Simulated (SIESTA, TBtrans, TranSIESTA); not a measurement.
# Green-function transport: 13 atomic layers of AlAs(001), As-terminated, between Fe(100) leads, part 3 of 4

Aim: the magnetoresistance of 13 atomic layers of AlAs(001), As-terminated, between Fe(100) leads. The current runs along the third cell vector; the first and last atoms are layers of the leads.

SIESTA 5.4.2, TranSIESTA 5.4.2 and TBtrans 5.4.2; LDA, numerical atomic orbitals (SZP), PseudoDojo norm-conserving files converted to PSML; Green functions with half-infinite leads (the session's first sound run).

So far. Step 2 (One principal layer of the lead): SIESTA lists orbital radii in bohr. The longest on the lead's atoms, 6.52 bohr, is 3.45 Å, so two such orbitals overlap up to 6.90 Å; the nearest atoms of layers two apart are 10.11 Å apart. The projectors of the pseudopotentials let the Hamiltonian reach a little farther than the overlap. Step 3 (The junction at zero bias, case parallel): The open region is not held to a fixed charge; it ends 0.0018 electron over neutrality, which is small.

**4. Transmission at zero bias, case parallel**

This step: LDA, numerical atomic orbitals (SZP), PseudoDojo norm-conserving files converted to PSML; open system by non-equilibrium Green functions (TBtrans 5.4.2).

With the Hamiltonian fixed, the transmission follows on an energy grid along the real axis; no further self-consistency is needed.

TBT.fdf reads:

```
TS.Voltage 0 eV
%block TBT.k
  8 0 0 0.0
  0 8 0 0.0
  0 0 1 0.0
%endblock TBT.k
%block TBT.Contour.line
  from -1.02 eV to 1.02 eV
  delta 0.04 eV
  method mid-rule
%endblock TBT.Contour.line
TBT.T.Bulk true
TBT.DOS.Gf true
TBT.T.Eig 3
TBT.Elecs.Eta 0.0001 eV
%include DEV.fdf
```

On the command line:

```
> OMP_NUM_THREADS=1 mpirun -n 4 tbtrans TBT.fdf > parallel.tbt0.out
```

Output:

```text
[set-up: chosen lines alone; mixer, timer, moment and ruler lines and repeats of a warning are left out throughout]
                           *  WELCOME TO TBtrans  *
reinit: Reading from file TBT.fdf
reinit: System Label: DEV
tbt: Number of transport k-points = 34
tbt: Electronic temperature (reference)             =  300.0000 K
tbt: No applied bias
tbt:           >> Electrodes <<
tbt: >> Left
tbt:   Chemical shift                               =    0.000000 eV
tbt:   Electronic temperature                       =  300.000000 K
tbt:   Electrode self-energy imaginary Eta          =  0.1000E-03 eV
tbt: >> Right
tbt:   Chemical shift                               =    0.000000 eV
tbt:   Electronic temperature                       =  300.000000 K
tbt:   Electrode self-energy imaginary Eta          =  0.1000E-03 eV
ts:              >> TBtrans contour <<
 Left principal cell is perfect!
 Right principal cell is perfect!
Region (23): [A]-device
  [ 13 -- 35 ]
  [ 1 -- 12 ]
  [ 13 -- 18 ]
  [ 36 -- 47 ]
  [ 28 -- 35 ]
Region (4): [TRI] device region
tbt: [memory] sum of electrode and sparse: 14.804 MB
tbt: Estimated file size of DEV.TBT_UP.nc: 3.977 MB
[...]
Currents (ensure entire Fermi function window):
Left -> Right, V [V] / I [A]:  0.00000     V /  0.00000     A
Left -> Right, V [V] / P [W]:  0.00000     V /  0.00000     W
[...]
tbt: Estimated file size of DEV.TBT_DN.nc: 3.977 MB
[...]
Currents (ensure entire Fermi function window):
Left -> Right, V [V] / I [A]:  0.00000     V /  0.00000     A
Left -> Right, V [V] / P [W]:  0.00000     V /  0.00000     W
```

Run time: 6.5 min. Hardware: 4 MPI ranks of Arm Neoverse V1, shared host; peak memory 0.29 GiB.

This step gave:

| Quantity | Value |
| --- | --- |
| transmission of spin up | 0.002670 |
| transmission of spin down | 4.87e-4 |
| open channels, spin up | 4.058 |
| open channels, spin down | 1.343 |
| conductance | 0.001809 G₀ |
| conductance per area | 8.75e11 S/m² |

Each spin. Table of transmission by energy, zero at the Fermi level:

```tsv
energy (eV)	up	down
-1.000	0.00143	8.3e-4
-0.920	0.00325	5.3e-4
-0.880	0.00362	4.5e-4
-0.800	0.00233	4.3e-4
-0.720	0.00234	4.8e-4
-0.640	0.00224	3.9e-4
-0.600	0.00215	5.2e-4
-0.520	0.00192	0.00300
-0.440	0.00195	0.00948
-0.360	0.00193	0.00215
-0.320	0.00189	7.9e-4
-0.240	0.00238	0.00118
-0.160	0.00185	9.6e-5
-0.120	0.00190	1.3e-4
-0.040	0.00213	1.2e-4
0.000	0.00267	4.9e-4
0.040	0.00259	4.1e-4
0.120	0.00269	4.0e-4
0.160	0.00272	3.6e-4
0.240	0.00269	5.3e-4
0.320	0.00286	5.6e-4
0.360	0.00308	2.0e-4
0.440	0.00484	8.9e-4
0.520	0.00462	4.5e-4
0.600	0.00549	4.1e-4
0.640	0.00619	7.0e-4
0.720	0.00914	0.00477
0.760	0.0160	0.0149
0.800	0.00618	0.00983
0.880	0.0118	0.00571
0.920	0.0175	0.00782
1.000	0.0343	0.0370
```

At the mean Fermi level; k in fractions of b1, b2. Transmission by k, spin up:

```tsv
k1	k2	weight	t
-0.375	0	0.03125	0.006184
-0.25	0	0.03125	0.00906
-0.125	0	0.03125	9.06e-4
0	0	0.01562	0.05521
0.5	0	0.01562	0.005531
-0.375	0.125	0.03125	2.62e-4
-0.25	0.125	0.03125	5.04e-4
-0.125	0.125	0.03125	0.001906
0	0.125	0.03125	9.11e-4
0.125	0.125	0.03125	0.001906
0.25	0.125	0.03125	5.04e-4
0.375	0.125	0.03125	2.62e-4
0.5	0.125	0.03125	1.53e-4
-0.375	0.25	0.03125	1.09e-4
-0.25	0.25	0.03125	0.003694
-0.125	0.25	0.03125	4.97e-4
0	0.25	0.03125	0.008809
0.125	0.25	0.03125	4.97e-4
0.25	0.25	0.03125	0.003694
0.375	0.25	0.03125	1.09e-4
0.5	0.25	0.03125	5.23e-5
-0.375	0.375	0.03125	7.08e-5
-0.25	0.375	0.03125	1.10e-4
-0.125	0.375	0.03125	2.64e-4
0	0.375	0.03125	0.006195
0.125	0.375	0.03125	2.64e-4
0.25	0.375	0.03125	1.10e-4
0.375	0.375	0.03125	7.08e-5
0.5	0.375	0.03125	1.03e-4
-0.375	0.5	0.03125	1.04e-4
-0.25	0.5	0.03125	5.34e-5
-0.125	0.5	0.03125	1.51e-4
0	0.5	0.01562	0.005577
0.5	0.5	0.01562	0.009568
```

Mulliken DOS an atom, spin up over height of the atomic layer and energy from the Fermi level.

Values in states/eV, 12 rows by 16 columns, each cell a mean:
```
0.18 0.13 0.09 0.07 0.04 0.03 0.03 0.02 0.03 0.02 0.04 0.06 0.09 0.13 0.17 0.18
0.16 0.13 0.09 0.05 0.03 0.02 0.02 0.01 0.02 0.02 0.03 0.05 0.09 0.12 0.16 0.16
0.18 0.14 0.09 0.05 0.02 0.01 0.01 0.01 0.01 0.01 0.02 0.04 0.09 0.13 0.17 0.17
0.28 0.28 0.23 0.07 0.03 0.02 0.01 0.01 0.01 0.01 0.03 0.06 0.21 0.28 0.27 0.28
0.41 0.21 0.10 0.05 0.02 0.01 0.01 0.00 0.00 0.01 0.02 0.04 0.10 0.20 0.37 0.50
0.68 0.33 0.14 0.06 0.03 0.01 0.01 0.01 0.01 0.01 0.02 0.05 0.13 0.30 0.61 0.76
0.80 0.40 0.15 0.06 0.03 0.01 0.01 0.00 0.01 0.01 0.02 0.05 0.14 0.37 0.73 0.77
0.92 0.48 0.16 0.06 0.03 0.01 0.01 0.00 0.01 0.01 0.02 0.06 0.15 0.44 0.86 0.78
0.96 0.54 0.15 0.06 0.03 0.01 0.01 0.00 0.00 0.01 0.02 0.05 0.14 0.49 0.90 0.71
1.33 0.68 0.16 0.07 0.03 0.01 0.01 0.01 0.01 0.01 0.03 0.06 0.15 0.61 1.25 1.03
2.18 1.02 0.17 0.08 0.04 0.02 0.01 0.01 0.01 0.02 0.03 0.08 0.16 0.90 2.04 2.18
1.98 1.13 0.15 0.07 0.03 0.02 0.01 0.01 0.01 0.02 0.03 0.06 0.14 1.00 1.89 2.14
```
Columns: height of the atomic layer (Å) from 9.20 to 34.1 (not evenly spaced); rows upwards: energy from the Fermi level (eV) from -1 to 1.

At the mean Fermi level; k in fractions of b1, b2. Transmission by k, spin down:

```tsv
k1	k2	weight	t
-0.375	0	0.03125	7.69e-4
-0.25	0	0.03125	5.48e-4
-0.125	0	0.03125	4.37e-6
0	0	0.01562	2.15e-5
0.5	0	0.01562	7.61e-11
-0.375	0.125	0.03125	0.001875
-0.25	0.125	0.03125	1.33e-5
-0.125	0.125	0.03125	1.63e-6
0	0.125	0.03125	4.52e-6
0.125	0.125	0.03125	1.63e-6
0.25	0.125	0.03125	1.33e-5
0.375	0.125	0.03125	0.001875
0.5	0.125	0.03125	8.45e-12
-0.375	0.25	0.03125	8.65e-5
-0.25	0.25	0.03125	2.96e-4
-0.125	0.25	0.03125	1.33e-5
0	0.25	0.03125	5.49e-4
0.125	0.25	0.03125	1.33e-5
0.25	0.25	0.03125	2.96e-4
0.375	0.25	0.03125	8.65e-5
0.5	0.25	0.03125	1.22e-10
-0.375	0.375	0.03125	0.002187
-0.25	0.375	0.03125	7.74e-5
-0.125	0.375	0.03125	0.001819
0	0.375	0.03125	7.71e-4
0.125	0.375	0.03125	0.001819
0.25	0.375	0.03125	7.74e-5
0.375	0.375	0.03125	0.002187
0.5	0.375	0.03125	2.28e-10
-0.375	0.5	0.03125	2.17e-10
-0.25	0.5	0.03125	1.10e-10
-0.125	0.5	0.03125	6.34e-12
0	0.5	0.01562	7.71e-11
0.5	0.5	0.01562	3.88e-4
```

Mulliken DOS an atom, spin down over height of the atomic layer and energy from the Fermi level.

log10 of the mean of each cell in states/eV. Values, 12 rows by 16 columns:
```
 0.0 -0.2 -1.0 -1.2 -1.4 -1.6 -1.4 -1.7 -1.4 -1.6 -1.4 -1.2 -1.0 -0.2  0.0  0.1
-0.3 -0.3 -1.3 -1.5 -1.7 -1.9 -1.8 -2.0 -1.8 -2.0 -1.7 -1.6 -1.3 -0.4 -0.3 -0.2
-0.5 -0.3 -1.2 -1.6 -2.1 -2.3 -2.5 -2.6 -2.5 -2.3 -2.1 -1.6 -1.2 -0.4 -0.5 -0.3
-0.6 -0.2 -0.9 -1.2 -1.9 -2.2 -2.4 -2.7 -2.5 -2.2 -1.9 -1.3 -0.9 -0.3 -0.5 -0.5
-0.6 -0.3 -1.1 -1.5 -1.9 -2.3 -2.6 -2.8 -2.6 -2.4 -1.9 -1.5 -1.1 -0.3 -0.6 -0.6
-0.3  0.1 -0.7 -1.3 -1.7 -2.0 -2.4 -2.6 -2.4 -2.0 -1.7 -1.4 -0.6  0.3  0.0 -0.6
 0.1  0.5 -0.4 -0.9 -1.5 -1.6 -2.0 -2.5 -2.5 -2.1 -1.8 -1.4 -0.8  0.1 -0.1 -0.4
-0.2 -0.1 -0.8 -1.4 -1.7 -2.1 -2.4 -2.5 -2.4 -2.1 -1.7 -1.4 -0.9 -0.2 -0.2 -0.6
-0.4 -0.3 -0.8 -1.3 -1.5 -1.9 -2.2 -2.3 -2.3 -1.9 -1.6 -1.3 -0.9 -0.3 -0.3 -0.5
-0.2 -0.3 -1.0 -1.5 -1.8 -2.2 -2.5 -2.6 -2.6 -2.2 -1.8 -1.5 -1.1 -0.4 -0.2 -0.2
 0.0 -0.1 -1.0 -1.5 -1.8 -2.3 -2.6 -2.6 -2.6 -2.3 -1.9 -1.5 -1.1 -0.2  0.0  0.0
 0.0 -0.2 -1.2 -1.7 -1.9 -2.3 -2.6 -2.5 -2.6 -2.3 -2.0 -1.7 -1.2 -0.3  0.0  0.0
```
Columns: height of the atomic layer (Å) from 9.20 to 34.1 (not evenly spaced); rows upwards: energy from the Fermi level (eV) from -1 to 1.

Each spin. Open channels of the lead against energy, zero at the Fermi level:

```tsv
energy (eV)	up	down
-1.000	5.33	5.04
-0.920	5.42	5.47
-0.880	4.98	4.98
-0.800	4.98	4.23
-0.720	5.45	4.04
-0.640	5.15	3.67
-0.600	4.96	3.42
-0.520	4.96	2.53
-0.440	4.65	2.28
-0.360	4.03	1.90
-0.320	4.09	1.84
-0.240	4.49	1.84
-0.160	4.56	1.59
-0.120	4.43	1.59
-0.040	4.18	1.34
0.000	4.06	1.34
0.040	4.30	1.34
0.120	4.18	1.47
0.160	3.81	1.56
0.240	3.26	1.81
0.320	2.51	2.06
0.360	2.51	2.18
0.440	2.45	2.31
0.520	2.17	2.43
0.600	2.17	2.50
0.640	2.17	2.85
0.720	2.23	3.62
0.800	2.23	4.24
0.880	2.23	4.43
0.920	2.36	4.68
1.000	2.36	5.37
```

Each spin; device region. Table of density of states by energy, zero at the Fermi level; read off at these points; values in states/eV:

```tsv
energy (eV)	up	down
-1.000	16.6	9.88
-0.960	17.7	9.52
-0.920	21.3	9.50
-0.880	18.6	9.09
-0.840	23.2	8.36
-0.800	18.0	8.91
-0.760	20.8	13.5
-0.720	18.5	8.97
-0.680	14.2	7.96
-0.640	12.6	6.69
-0.560	10.4	6.71
-0.520	10.3	5.19
-0.440	8.83	5.12
-0.400	7.98	7.14
-0.360	7.86	4.63
-0.280	8.35	5.82
-0.240	8.75	11.4
-0.200	8.22	6.57
-0.120	7.53	3.37
-0.080	7.17	53.4
-0.040	6.97	3.83
0.000	7.12	14.9
0.040	6.73	25.7
0.080	6.31	8.09
0.120	6.76	5.42
0.200	4.92	3.75
0.240	4.22	4.53
0.280	3.73	5.20
0.360	3.18	3.30
0.400	4.65	4.79
0.440	4.61	5.67
0.520	2.29	5.77
0.560	2.17	4.30
0.640	2.06	4.64
0.680	2.02	4.72
0.720	2.02	5.28
0.800	2.08	6.75
0.840	2.04	7.57
0.880	2.26	8.60
0.960	2.29	10.5
1.000	2.32	12.3
```

Table of eigenchannel transmission by energy, zero at the Fermi level:

```tsv
energy (eV)	channel 1 up	channel 2 up	channel 3 up	channel 1 down	channel 2 down
-1.000	9.5e-4	3.1e-4	1.8e-4	6.6e-4	1.6e-4
-0.920	0.00269	3.6e-4	2.0e-4	4.5e-4	7.9e-5
-0.800	0.00207	2.2e-4	3.9e-5	4.1e-4	2.2e-5
-0.680	0.00187	2.4e-4	4.3e-5	3.7e-4	1.3e-5
-0.600	0.00193	1.8e-4	3.1e-5	5.1e-4	1.3e-5
-0.520	0.00172	1.8e-4	2.5e-5	0.00299	5.4e-6
-0.400	0.00174	1.7e-4	1.5e-5	0.0104	6.1e-6
-0.280	0.00167	1.5e-4	1.1e-5	6.0e-4	1.0e-5
-0.200	0.00172	1.5e-4	8.6e-6	3.9e-4	2.6e-5
-0.120	0.00173	1.6e-4	7.2e-6	1.2e-4	1.5e-6
0.000	0.00247	1.9e-4	8.0e-6	4.8e-4	2.2e-6
0.120	0.00246	2.3e-4	6.7e-6	4.0e-4	2.9e-6
0.200	0.00243	2.6e-4	3.7e-6	3.5e-4	4.1e-6
0.280	0.00244	2.9e-4	8.3e-7	8.6e-4	7.0e-6
0.400	0.00364	4.3e-4	6.6e-6	0.00106	1.4e-5
0.520	0.00405	5.6e-4	5.2e-6	4.4e-4	1.0e-5
0.600	0.00478	7.0e-4	5.7e-6	4.1e-4	2.1e-6
0.680	0.00634	9.0e-4	5.7e-6	0.00139	4.7e-6
0.800	0.00477	0.00141	6.3e-6	0.00978	4.4e-5
0.920	0.0130	0.00438	8.2e-5	0.00740	4.1e-4
1.000	0.0264	0.00774	9.7e-5	0.0347	0.00230
```

The conductance is 0.00181 G0. That is a thermal mean; T at the Fermi level itself gives 0.00158 G0, and T(E) is not smooth near it. By hand: With G0 = 2e²/h = 77.48 µS, G = 0.00181 × 77.48 µS = 0.140 µS, a resistance of 7.14 MΩ a cell. Per area that is a resistance of 1.14 Ω µm². The largest transmission for spin up lies at normal incidence, 0.055. The largest transmission for spin down lies at k = (-0.38, 0.38), 0.0022.

**5. The second electrode, moments turned, case antiparallel**

This step: LDA, numerical atomic orbitals (SZP), PseudoDojo norm-conserving files converted to PSML; periodic bulk run (SIESTA 5.4.2).

System of this step: principal layer of the right lead, moments turned. The cell holds 12 atoms: 12 Fe. Its edges and angles: a = 4.002 Å, b = 4.002 Å, c = 8.490 Å, α = 90.0°, β = 90.0°, γ = 90.0°. The structure's axis is c.

With opposed moments the two leads differ, so the upper one needs an electrode run of its own, started with the moments turned.

ELECR.fdf reads:

```
SystemLabel ELECR
NumberOfAtoms 12
NumberOfSpecies 3
%block ChemicalSpeciesLabel
  1 26 Fe
  2 33 As
  3 13 Al
%endblock ChemicalSpeciesLabel
LatticeConstant 1.0 Ang
%block LatticeVectors
  4.002224 0.000000 0.000000
  0.000000 4.002224 0.000000
  0.000000 0.000000 8.490000
%endblock LatticeVectors
AtomicCoordinatesFormat Ang
%block AtomicCoordinatesAndAtomicSpecies
  0.000000 0.000000 0.707500 1
  2.001112 2.001112 0.707500 1
  2.001112 0.000000 2.122500 1
  0.000000 2.001112 2.122500 1
  0.000000 0.000000 3.537500 1
  2.001112 2.001112 3.537500 1
  2.001112 0.000000 4.952500 1
  0.000000 2.001112 4.952500 1
  0.000000 0.000000 6.367500 1
  2.001112 2.001112 6.367500 1
  2.001112 0.000000 7.782500 1
  0.000000 2.001112 7.782500 1
%endblock AtomicCoordinatesAndAtomicSpecies
%block DM.InitSpin
  1 -2.50
  2 -2.50
  3 -2.50
  4 -2.50
  5 -2.50
  6 -2.50
  7 -2.50
  8 -2.50
  9 -2.50
  10 -2.50
  11 -2.50
  12 -2.50
%endblock DM.InitSpin
XC.Functional LDA
XC.Authors PW92
PAO.BasisSize SZP
PAO.EnergyShift 0.01 Ry
PAO.SplitNorm 0.15
Mesh.Cutoff 300 Ry
ElectronicTemperature 300 K
Spin polarized
MaxSCFIterations 200
SCF.MustConverge true
SCF.DM.Tolerance 0.0001
SCF.H.Tolerance 0.001 eV
SCF.Mixer.Method Pulay
SCF.Mixer.Weight 0.05
SCF.Mixer.History 10
WriteMullikenPop 1
%block kgrid.MonkhorstPack
  6 0 0 0.0
  0 6 0 0.0
  0 0 12 0.0
%endblock kgrid.MonkhorstPack
Diag.ParallelOverK true
TS.HS.Save true
TS.DE.Save true
```

On the command line:

```
> OMP_NUM_THREADS=1 mpirun -n 4 siesta ELECR.fdf > antiparallel.lead2.out
```

Output:

```text
[set-up: chosen lines alone; mixer, timer, moment and ruler lines and repeats of a warning are left out throughout]
                           *  WELCOME TO SIESTA  *
reinit: Reading from file ELECR.fdf
reinit: System Label: ELECR
Semicore shell(s) with  8 electrons included in the valence for Fe
Semicore shell(s) with 10 electrons included in the valence for As
# WARNING: This information might be incomplete!
siesta: System type = bulk
initatomlists: Number of atoms, orbitals, and projectors:     12   156   216
redata: Spin configuration                          = collinear
redata: Mesh Cutoff                                 =   300.0000 Ry
redata: Max. number of SCF Iter                     =      200
Total number of electrons:   192.000000
siesta: k-grid: Number of k-points = 240
Attempting to read DM from file... Failed...
InitMesh: MESH = 48 x 48 x 90 = 207360
InitMesh: Mesh cutoff (required, used) =   300.000   310.579 Ry
[...]
iscf     Eharris(eV)        E_KS(eV)     FreeEng(eV)     dDmax    Ef(eV) dHmax(eV)
   scf:    1   -40806.938077   -40867.228611   -40867.249603  0.892436 -2.426901  6.960410
   scf:    2   -40871.279369   -40869.283731   -40869.305394  0.015385 -2.649530  6.248592
   scf:    3   -40880.724214   -40877.762590   -40877.790825  0.115674 -4.573122  0.364078
   scf:    4   -40877.848478   -40877.817742   -40877.845313  0.006258 -4.458700  0.126141
   scf:    5   -40877.887997   -40877.854292   -40877.878682  0.013098 -4.366631  0.210946
   scf:    6   -40877.861074   -40877.857735   -40877.881958  0.000575 -4.373612  0.174552
   scf:    7   -40877.871518   -40877.867502   -40877.891647  0.003557 -4.425974  0.019985
   scf:    8   -40877.867088   -40877.867305   -40877.891555  0.000572 -4.422663  0.008174
   scf:    9   -40877.868154   -40877.867714   -40877.891779  0.000712 -4.419264  0.006958
   scf:   10   -40877.868104   -40877.867900   -40877.891835  0.000553 -4.416265  0.007622
   scf:   11   -40877.868057   -40877.867971   -40877.891778  0.000574 -4.412603  0.014798
   scf:   12   -40877.867874   -40877.867926   -40877.891849  0.000570 -4.417502  0.001415
   scf:   13   -40877.867915   -40877.867921   -40877.891849  0.000029 -4.417934  0.000384
SCF Convergence by DM+H criterion
max |DM_out - DM_in|         :     0.0000286142
max |H_out - H_in|      (eV) :     0.0003836317
SCF cycle converged after 13 iterations
[...]
siesta: E_KS(eV) =           -40877.8679
[...]
Max    0.000000    constrained
[...]
siesta: Final energy (eV):
siesta:  Band Struct. =   -6903.850997
siesta:       Kinetic =   18905.332586
siesta:       Hartree =   10071.047358
siesta:         Edftu =       0.000000
siesta:       Eso     =       0.000000
siesta:    Ext. field =       0.000000
siesta:         Exch. =   -5308.667471
siesta:         Corr. =    -443.496560
siesta:     Bulk bias =       0.000000
siesta:   Exch.-corr. =   -5752.164031
siesta:  Ion-electron =  -40140.818307
siesta:       Ion-ion =  -23961.265527
siesta:       Ekinion =       0.000000
siesta: D3 dispersion =       0.000000
siesta:         Total =  -40877.867921
siesta:         Fermi =      -4.417934
[...]
WARNING: BASIS_ENTHALPY and BASIS_HARRIS_ENTHALPY files are deprecated. They will be removed in future releases.
[...]
Mulliken Atomic Populations:
Atom #   charge [q] valence [e]      Sz [e]  Species
     1     0.000000   16.000000   -2.106600  Fe
     2     0.000000   16.000000   -2.106600  Fe
     3     0.000000   16.000000   -2.106600  Fe
     4     0.000000   16.000000   -2.106600  Fe
     5     0.000000   16.000000   -2.106600  Fe
     6     0.000000   16.000000   -2.106600  Fe
     7    -0.000000   16.000000   -2.106600  Fe
     8    -0.000000   16.000000   -2.106600  Fe
     9    -0.000000   16.000000   -2.106600  Fe
    10    -0.000000   16.000000   -2.106600  Fe
    11    -0.000000   16.000000   -2.106600  Fe
    12    -0.000000   16.000000   -2.106600  Fe
-------------------------------------------
 Total     0.000000              -25.279204
[...]
Job completed
Job completed
```

It took 52 s on 4 MPI ranks; peak memory 0.86 GiB.

This step gave:

```yaml
orbitals: 156
```

Mulliken moment by atom:

```tsv
atom	Mulliken moment (μB)
Fe1	-2.11
Fe2	-2.11
Fe3	-2.11
Fe4	-2.11
Fe5	-2.11
Fe6	-2.11
Fe7	-2.11
Fe8	-2.11
Fe9	-2.11
Fe10	-2.11
Fe11	-2.11
Fe12	-2.11
```

(Continued in part 4 of 4.)

[Logs are printed without paths, hosts, clocks, repeated set-up lines and the standing remarks that a program may print on its own settings, such as how far it seeks lower states.]

[Hosts, paths, dates, database ids (printed as entryN), source tags and the programs' standing remarks are cut or masked in the printed files.]

[The hand estimate by Mott's formula is printed only where it lies within 25 % of the full integral.]
